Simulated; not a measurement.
# TePtSe monolayer, Janus: from the cell to its phonons, part 3 of 3

Task: relax TePtSe monolayer, Janus, then find its harmonic phonons.

DFT PBEsol, scalar-relativistic, plane waves, PAW.

So far. Step 4 (Tight relaxation): The largest force component left is 0.19 meV/Å, within the tolerances set. Step 5 (Zone-centre response): Before it was imposed, the acoustic sum rule was missed by 7.9e-5 eV/Å² and the charge sum rule by 0.0016 e. Small misses are needed for a sound result but don't prove that mesh and cutoff are converged. The lowest optical mode is real, 152 cm⁻¹.

### 6. Phonons on a q mesh

Stability and thermal properties need the whole zone. Linear response on a 3×3×1 q mesh gives force constants as far as a supercell of that size would, and the tensors from the zone-centre run are typed in so that the long-range dipole term is interpolated apart.

Input file input.yaml:

```yaml
crystal:
  lattice:
    - [3.8405922581, 0.0, 0.0]
    - [-1.9202961291, 3.3260504611, 0.0]
    - [0.0, 0.0, 30.0]
  atoms:
    - { symbol: Pt, position: [0.0, 0.0, 0.3336110262] }
    - { symbol: Se, position: [0.3333333333, 0.6666666667, 0.3760500327] }
    - { symbol: Te, position: [0.6666666667, 0.3333333333, 0.2870056078] }
  periodic: [true, true, false]
kpoints:
  mp_grid: { grid: [9, 9, 1] }
hamiltonian:
  xc: pbesol
scf:
  occupations: { method: fixed }
output:
  eigenvalues: true
phonons:
  method: dfpt
  qmesh: [3, 3, 1]
  temperatures: { t_max: 1000, t_step: 50 }
  qpath:
    path:
      - [0.0, 0.0, 0.0]
      - [0.5, 0.0, 0.0]
      - [0.33333333, 0.33333333, 0.0]
      - [0.0, 0.0, 0.0]
    npoints: 10
  isolated: true
  non_analytic_term:
    high_frequency_dielectric_tensor: [[5.1067, 0.0, 0.0], [0.0, 5.1067, 0.0], [0.0, 0.0, 1.1727]]
    born_effective_charges:
      - { species: Pt, tensor: [[1.8016, 0.0, 0.0], [0.0, 1.8016, 0.0], [0.0, 0.0, -0.0441]] }
      - { species: Se, tensor: [[-1.6951, 0.0, 0.0], [0.0, -1.6951, 0.0], [0.0, 0.0, 0.0115]] }
      - { species: Te, tensor: [[-0.1065, 0.0, 0.0], [0.0, -0.1065, 0.0], [0.0, 0.0, 0.0325]] }
    source: "zone-centre run at this cell"
```

The run is started by

```
$ dft run input.yaml --threads 8 --pin off --max-ram 14336MiB --backend cpu --events-out ev --progress --plain --runs-dir out
```

Numbers of over 12 decimals in the logs are rounded to 6 here.

The program printed:

```text
Warning: phonons: the dynamical matrix that this run interpolates holds no multipole term above the dipole-dipole one, and a site of this crystal is no centre of inversion, so its interpolated transverse optical and acoustic branches and sound speeds can stay off near Gamma, and the density of states and the thermodynamics with them. What a run solves at a wave vector of phonons.qpoints, Gamma apart, where the deck admits one, is free of this, and under fd what a larger phonons.supercell samples
[...]
Crystal: 3 atoms, lattice volume = 383.220 Å³
Basis set: ecut = 420 eV, 7493 PW (Γ), exchange–correlation on 54×54×432 points (8 copies of the dense FFT grid, shifted against one another)
Bands: 30, of which v1, the nominal top of the filled ones, is band 25 counted from 1 (24 counted from 0)
Symmetry: 6 space group operations
k-points: 12 of 81 (time reversal used)
[...]
SCF iter   1: F=—  HF=-24710.489617 eV  |F-HF|=—  |Δ(HF+E_count)|=         —  Δρ=1.98e-3  dr2=2.44e-2  ethr=1.77e-3  ⟨swp⟩=7.4  Hψ=1729  notcnv=0  defer=36
[...]
SCF iter  13: F=-24710.480870 eV  HF=-24710.480870 eV  |F-HF|=7.28e-12  |Δ(HF+E_count)|=  7.28e-12  Δρ=1.65e-8  dr2=3.88e-12  ethr=1.00e-12  ⟨swp⟩=7.2  Hψ=1795  notcnv=0
SCF 1 converged in 13 iterations: F = -24710.480870 eV  dr2 = 3.88e-12
[...]
DFPT response loops at q = (0, 0, 0) (fractional): preconditioner auto → none (the input reference at scf.mixing.eps_inf says where Resta's filter doesn't serve); β = 0.50; Broyden in place of MSR1
[...]
SCF converged after 13 iterations
Free energy (F): -24710.480870 eV
[...]
Internal energy: -24710.480870 eV  (E = F + TS)
E sigma→0 (E₀):  -24710.480870 eV
Fermi energy:    -5.243146 eV
[...]
--- Band table (eV; the first three rows and the last of 12) ---
  k-point 0: bands = [... 21 lower, -6.9556, -5.8394, -5.2431, -5.2431, -2.4358, -2.4358, -1.3501 (-1.3503°), -0.3730, ... 1 higher]
  k-point 1: bands = [... 21 lower, -7.2187, -5.7507, -5.4359, -5.3097, -3.3214, -2.6473, -0.9471 (-0.9477°), -0.0472, ... 1 higher]
  k-point 2: bands = [... 21 lower, -7.7125, -6.0685, -5.6657, -5.4486, -4.2164, -2.8795, -0.3552 (-0.3555°), -0.2657, ... 1 higher]
  k-point 11: bands = [... 21 lower, -8.2714, -7.5976, -6.7081, -6.5284, -4.2191, -3.4367, -0.1428, 1.6209, ... 1 higher]
  ° read free of the cell's end (the report's vacuum.weakly_bound_levels)
--- Phonons (Γ-DFPT): 6 representative perturbations + reference (Σ response iterations 27) ---
  ASR residual: 5.293e-5 → 0.000e0 eV/Å²; symmetrization residual: 4.545e-5 eV/Å²
  ASR residual per site (eV/Å²): 5.29e-5 1.44e-5 4.56e-5
  Γ frequencies (cm⁻¹): 0.00 0.00 0.00 151.62 151.62 173.51 198.57 198.57 209.46
--- Phonons (arbitrary-q DFPT): 3 irreducible q on the 3×3×1 mesh ---
  q = [0.0000, 0.0000, 0.0000] (star 1, of the zone-centre solve; hermiticity 5.98e-6, symmetrization 1.47e-10): -0.00 0.00 0.00 151.62 151.62 173.51 198.57 198.57 209.46
  q = [0.0000, 0.3333, 0.0000] (star 6, 9 solved perturbations on 45 of 81 k-point pairs; hermiticity 2.12e-6, symmetrization 5.05e-10): 47.03 67.01 103.45 151.58 164.81 179.88 190.34 192.65 201.17
  q = [0.3333, 0.3333, 0.0000] (star 2, 6 solved perturbations in 192 linear systems a pass and spin channel, the states on 45 of 81 k-point pairs; hermiticity 2.02e-6, symmetrization 9.15e-7): 64.68 111.38 117.87 157.17 157.53 179.12 181.26 189.72 194.33
  sum rule: each row above includes the acoustic sum rule's correction from the zone centre's row sums; it moved no ω² by more than (0.31 cm⁻¹)²
  mesh force constants: q→R imaginary residual 0.00e0; ASR residual 5.293e-5 → 0.000e0 eV/Å²; symmetrization residual 1.776e-14 eV/Å²
  interpolated dispersion: 31 rows × 9 modes
  density of states and harmonic sums: on the 21×21×1 q-mesh, interpolated from the force constants of a 3×3×1 supercell (with the dipole–dipole term of supplied tensors)
  largest difference from the sums on the solved wave vectors: F 7.00e-2 eV, S 8.76e-5 and C_V 1.76e-5 eV/K
  zero-point energy: 0.079909 eV/cell   skipped modes (ω ≤ 0): 10, of them read as no rigid motion or as one in doubt: 7 (1.224e-1 modes/cell left out, lowest -10.59 cm⁻¹)   left out of the sums: 1.44e-2 of the cell's modes: C_V's classical limit lies that fraction below 3 k_B per atom; for a crystal, a wire or a layer, F and S can be off by more, and a phonons.interpolated_qmesh denser along its periods is the remedy for the sampling
```

It took 2.4 min on 8 threads of Arm Neoverse V2, shared host; peak memory 2.2 GiB.

This step gave:

| Property | Result |
| --- | --- |
| sum-rule residual before enforcement | 5.29e-5 eV/Å² |
| lowest frequency on the path | -10.66 cm⁻¹ |
| highest frequency on the path or at a solved wavevector | 209.5 cm⁻¹ |
| lowest mode on the q mesh (acoustic modes at Γ apart) | 47.03 cm⁻¹ |

Frequencies (cm⁻¹) solved at each irreducible wavevector; negative means imaginary. Frequencies by wavevector, by row:

| q in reciprocal lattice units | star | mode 1 | mode 2 | mode 3 | mode 4 | mode 5 | mode 6 | mode 7 | mode 8 | mode 9 |
| --- | --- | --- | --- | --- | --- | --- | --- | --- | --- | --- |
| 0 0 0 | 1 | 0 | 0 | 0 | 151.6 | 151.6 | 173.5 | 198.6 | 198.6 | 209.5 |
| 0 0.3333 0 | 6 | 47 | 67 | 103.5 | 151.6 | 164.8 | 179.9 | 190.3 | 192.7 | 201.2 |
| 0.3333 0.3333 0 | 2 | 64.7 | 111.4 | 117.9 | 157.2 | 157.5 | 179.1 | 181.3 | 189.7 | 194.3 |

Interpolated from a 3×3×1 q mesh, with the LO-TO term (at Γ the limit along the path; where Γ stands inside the path, tables give the limit on arrival). Phonon branches along the path, in cm⁻¹:

```
  point  branch 1  branch 2  branch 3  branch 4  branch 5  branch 6  branch 7  branch 8  branch 9
      Γ         0         0         0       152       152       174       199       199       210
halfway        26        50        82       154       166       178       193       196       203
      M        72        86       125       144       156       174       188       194       202
halfway        65        99       122       154       155       175       186       192       198
      K        65       111       118       157       158       179       181       190       194
halfway        28        65        89       159       165       177       191       195       201
      Γ         0         0         0       152       152       174       199       199       210
```

The phonon branches as a text plot (rows in cm⁻¹):

```
    205 |*************************                  *************
    196 |********************************************************
    187 |             ******************************
    177 |********************************************************
    168 |       ********                            *****
    159 |   ****        *************************************
    150 |*****************     *****                       ******
    141 |                 *****
    132 |
    122 |                 *****************
    113 |               **            ************
    104 |             **            **       **   **
     95 |           **          ****           ***
     86 |         **      ******                    **
     76 |               **  **                    **  ***
     67 |       **    **  **  ***************       **
     58 |           **  **                   **          **
     49 |     **  **  **                       ***    ***
     40 |   **  **  **                            **     ****
     31 |     **                                    **
     21 | ****    **                                       *****
     12 | **    **                                    ***    ***
      3 |*                                                      *
     -6 | ******                                         *******
         Γ                   M           K                      Γ
```

Tetrahedra on a 21×21×1 mesh, mean over bins of 2 cm-1. Interpolated from a 3×3×1 q mesh. Table of phonon density of states by wavenumber; read off at these points:

wavenumber (cm⁻¹), phonon density of states (1/cm⁻¹/cell) and a bar:
```
    -11.0      0.012 #
     -5.0      0.005 #
      1.0      0.003 
      7.0      0.005 #
     13.0      0.008 #
     19.0      0.012 #
     25.0      0.014 ##
     31.0      0.017 ##
     37.0      0.019 ##
     43.0      0.021 ##
     49.0      0.025 ###
     55.0      0.029 ###
     61.0      0.042 ####
     67.0      0.032 ###
     73.0      0.017 ##
     79.0      0.020 ##
     85.0      0.034 ####
     91.0      0.025 ###
     97.0      0.023 ##
    101.0      0.024 ###
    107.0      0.027 ###
    113.0      0.023 ##
    119.0      0.042 #####
    125.0      0.012 #
    131.0      0.000 
    137.0      0.000 
    143.0      0.000 
    149.0      0.031 ###
    155.0      0.200 ######################
    161.0      0.083 #########
    165.0      0.116 ############
    167.0      0.016 ##
    173.0      0.013 #
    177.0      0.252 ###########################
    179.0      0.093 ##########
    185.0      0.043 #####
    191.0      0.189 ####################
    193.0      0.279 ##############################
    197.0      0.140 ###############
    201.0      0.195 #####################
    203.0      0.048 #####
    209.0      0.021 ##
```

The partial phonon density of states has structure finer than the step of the table below, so its rows give means over 5 cm⁻¹, whole bins alone (the curve runs from -21.5 to 226 cm⁻¹). Peaks (cm⁻¹: height): Pt 68.7: 0.0221, 157.3: 0.0153, 176.0: 0.0223, 193.1: 0.105; Se 155.8: 0.0882, 177.5: 0.0585, 199.3: 0.0674; Te 68.7: 0.0170, 118.4: 0.0261, 155.8: 0.0524, 176.0: 0.0740, 191.5: 0.0444.

Phonopy on the run's constants, 17x17x1 mesh, Gaussian sigma 2.0 cm-1. Interpolated from a 3×3×1 q mesh. The partial phonon density of states by wavenumber; means over each step; values in 1/cm⁻¹/cell:

| wavenumber (cm⁻¹) | Pt | Se | Te |
| --- | --- | --- | --- |
| -15 | 0.00184 | 8.1e-4 | 0.00126 |
| -10 | 0.00687 | 0.00302 | 0.00470 |
| -5 | 0.00286 | 0.00126 | 0.00197 |
| 0 | 0.00105 | 4.4e-4 | 7.0e-4 |
| 5 | 0.00104 | 4.6e-4 | 7.3e-4 |
| 10 | 0.00400 | 0.00175 | 0.00280 |
| 15 | 0.00325 | 0.00143 | 0.00229 |
| 20 | 0.00724 | 0.00312 | 0.00509 |
| 25 | 0.00531 | 0.00231 | 0.00378 |
| 30 | 0.00723 | 0.00316 | 0.00524 |
| 35 | 0.00916 | 0.00394 | 0.00665 |
| 40 | 0.00864 | 0.00369 | 0.00638 |
| 45 | 0.0110 | 0.00465 | 0.00813 |
| 50 | 0.0103 | 0.00427 | 0.00770 |
| 55 | 0.0159 | 0.00643 | 0.0119 |
| 60 | 0.0181 | 0.00691 | 0.0131 |
| 65 | 0.0192 | 0.00690 | 0.0137 |
| 70 | 0.0173 | 0.00642 | 0.0133 |
| 75 | 0.00591 | 0.00209 | 0.00481 |
| 80 | 0.0122 | 0.00433 | 0.0107 |
| 85 | 0.0129 | 0.00413 | 0.0115 |
| 90 | 0.0104 | 0.00317 | 0.00972 |
| 95 | 0.0112 | 0.00379 | 0.0116 |
| 100 | 0.00867 | 0.00278 | 0.00994 |
| 105 | 0.01000 | 0.00314 | 0.0133 |
| 110 | 0.00887 | 0.00268 | 0.0154 |
| 115 | 0.00976 | 0.00228 | 0.0200 |
| 120 | 0.00996 | 0.00152 | 0.0243 |
| 125 | 0.00413 | 4.5e-4 | 0.0127 |
| 130 | 2.4e-4 | 2.0e-5 | 8.0e-4 |
| 135 | 0 | 4.4e-6 | 1.6e-6 |
| 140 | 6.1e-5 | 9.8e-4 | 6.0e-4 |
| 145 | 6.9e-4 | 0.00978 | 0.00622 |
| 150 | 0.00296 | 0.0302 | 0.0214 |
| 155 | 0.0123 | 0.0781 | 0.0484 |
| 160 | 0.0122 | 0.0608 | 0.0385 |
| 165 | 0.00697 | 0.0313 | 0.0301 |
| 170 | 0.00230 | 0.00705 | 0.00987 |
| 175 | 0.0162 | 0.0408 | 0.0551 |
| 180 | 0.0131 | 0.0318 | 0.0364 |
| 185 | 0.0275 | 0.0165 | 0.0150 |
| 190 | 0.0849 | 0.0433 | 0.0376 |
| 195 | 0.0869 | 0.0603 | 0.0316 |
| 200 | 0.0541 | 0.0626 | 0.0119 |
| 205 | 0.0201 | 0.0279 | 0.00233 |
| 210 | 0.00503 | 0.00683 | 4.8e-4 |
| 215 | 2.1e-4 | 2.7e-4 | 1.9e-5 |
| 220 | 0 | 0 | 0 |

Symmetry leaves 3 wavevectors to solve. The lowest mode among them, the acoustic zeros apart, lies at q = (0, 0.333, 0) and is real, 47.0 cm⁻¹. Between them the interpolated path dips to 11i cm⁻¹.

### 7. Isotope substitution, element Se, natural mass 78.971 amu

An isotope changes the mass and not the force constants, so no new electronic calculation is needed; the shifts show which modes move this element.

The same force constants with the mass of Se changed from 78.971 to 81.917 u (phonopy, no LO-TO term). Both lists are sorted by frequency; levels can cross, so a row need not hold one and the same mode. Modes under 3 cm⁻¹ are left out. Isotope shifts, by row:

```
              q  rank  natural mass (cm⁻¹)  changed mass (cm⁻¹)
          0 0 0     4                151.6                150.3
          0 0 0     5                151.6                150.3
          0 0 0     6                173.5                172.6
          0 0 0     7                198.6                197.4
          0 0 0     8                198.6                197.4
          0 0 0     9                209.5                207.5
     0 0.3333 0     1                47.03                46.86
     0 0.3333 0     2                67.01                66.79
     0 0.3333 0     3                103.5                103.1
     0 0.3333 0     4                151.6                150.1
     0 0.3333 0     5                164.8                163.5
     0 0.3333 0     6                179.9                178.3
     0 0.3333 0     7                190.3                189.6
     0 0.3333 0     8                192.7                191.7
     0 0.3333 0     9                201.2                199.2
0.3333 0.3333 0     1                64.68                64.47
0.3333 0.3333 0     2                111.4                111.3
0.3333 0.3333 0     3                117.9                117.8
0.3333 0.3333 0     4                157.2                154.9
0.3333 0.3333 0     5                157.5                155.9
0.3333 0.3333 0     6                179.1                177.8
0.3333 0.3333 0     7                181.3                  180
0.3333 0.3333 0     8                189.7                189.2
0.3333 0.3333 0     9                194.3                192.8
```

A mode of this element alone would shift by -1.81 %. The highest zone-centre frequency without the field goes from 209.5 to 207.5 cm⁻¹ (-1.0 %). The product of the frequency ratios over all optical modes at Γ is 0.957; the product rule, (m/m′)^(3k/2) (M′/M)^(3/2) with k = 1 such atoms and M the mass of the cell, gives 0.957.

### 8. Another isotope, element Te, natural mass 127.6 amu

The same for Te, from 127.60 to 129.91 u.

The same force constants with the mass of Te changed from 127.600 to 129.906 u (phonopy, no LO-TO term). Both lists are sorted by frequency; levels can cross, so a row need not hold one and the same mode. Modes under 3 cm⁻¹ are left out. Isotope shifts, by row:

```csv
q,rank,natural mass (cm⁻¹),changed mass (cm⁻¹)
0 0 0,4,151.6,150.9
0 0 0,5,151.6,150.9
0 0 0,6,173.5,172.5
0 0 0,7,198.6,198.3
0 0 0,8,198.6,198.3
0 0 0,9,209.5,209.4
0 0.3333 0,1,47.03,46.89
0 0.3333 0,2,67.01,66.78
0 0.3333 0,3,103.5,103
0 0.3333 0,4,151.6,151
0 0.3333 0,5,164.8,164.2
0 0.3333 0,6,179.9,179.1
0 0.3333 0,7,190.3,190
0 0.3333 0,8,192.7,192.3
0 0.3333 0,9,201.2,201.1
0.3333 0.3333 0,1,64.68,64.49
0.3333 0.3333 0,2,111.4,110.7
0.3333 0.3333 0,3,117.9,117.3
0.3333 0.3333 0,4,157.2,156.9
0.3333 0.3333 0,5,157.5,157.2
0.3333 0.3333 0,6,179.1,178.2
0.3333 0.3333 0,7,181.3,181.2
0.3333 0.3333 0,8,189.7,189.3
0.3333 0.3333 0,9,194.3,194.2
```

A mode of this element alone would shift by -0.89 %. The highest zone-centre frequency without the field goes from 209.5 to 209.4 cm⁻¹ (-0.0 %). The product of the frequency ratios over all optical modes at Γ is 0.982; the product rule, (m/m′)^(3k/2) (M′/M)^(3/2) with k = 1 such atoms and M the mass of the cell, gives 0.982.

### 9. Results

* space group after relaxation (within 0.01 Å): P3m1
* area per atom: 4.26 Å²
* gap on the k-mesh: 1.02 eV
* highest optical mode at the zone centre (no LO-TO term): 209 cm⁻¹
* lowest optical zone-centre mode: 152 cm⁻¹
* largest Born charge (third of the trace): 1.19 e
* lowest mode on the q mesh (acoustic modes at Γ apart): 47.0 cm⁻¹
* highest frequency on the path or at a solved wavevector: 210 cm⁻¹
* imaginary modes on the 3×3×1 q mesh: none

In words: No mode is imaginary at the 3 irreducible wavevectors solved, but between them the interpolated path dips to 10.7i cm⁻¹, so stability is not settled. Without the field, the optical modes at Γ span 152 to 209 cm⁻¹. The strongest infrared line is at 199 cm⁻¹. Averaged over orientations, the strongest Raman line at 532 nm and 300 K is at 152 cm⁻¹. The tensors are the static, non-resonant ones, while 532 nm light (2.33 eV) lies above the computed gap. In a sheet or slab the interpolated bending branch near Γ is rough, since the rotational sum rule isn't imposed. Dielectric tensors refer to the cell with its vacuum. The program warns that the interpolation holds no quadrupole term, so branches close to Γ can be off in this crystal. Spin-orbit coupling is left out, which can matter for the heavy elements here. The starting cell was built on a prototype and not taken from a measurement. These are harmonic frequencies at zero temperature: anharmonic shifts, linewidths and thermal expansion are left out.

[Logs are printed without paths, hosts, clocks, repeated set-up lines and the standing remarks that a program may print on its own settings, such as how far it seeks lower states.]

[Hosts, paths, dates, database ids (printed as entryN), source tags and the programs' standing remarks are cut or masked in the printed files.]
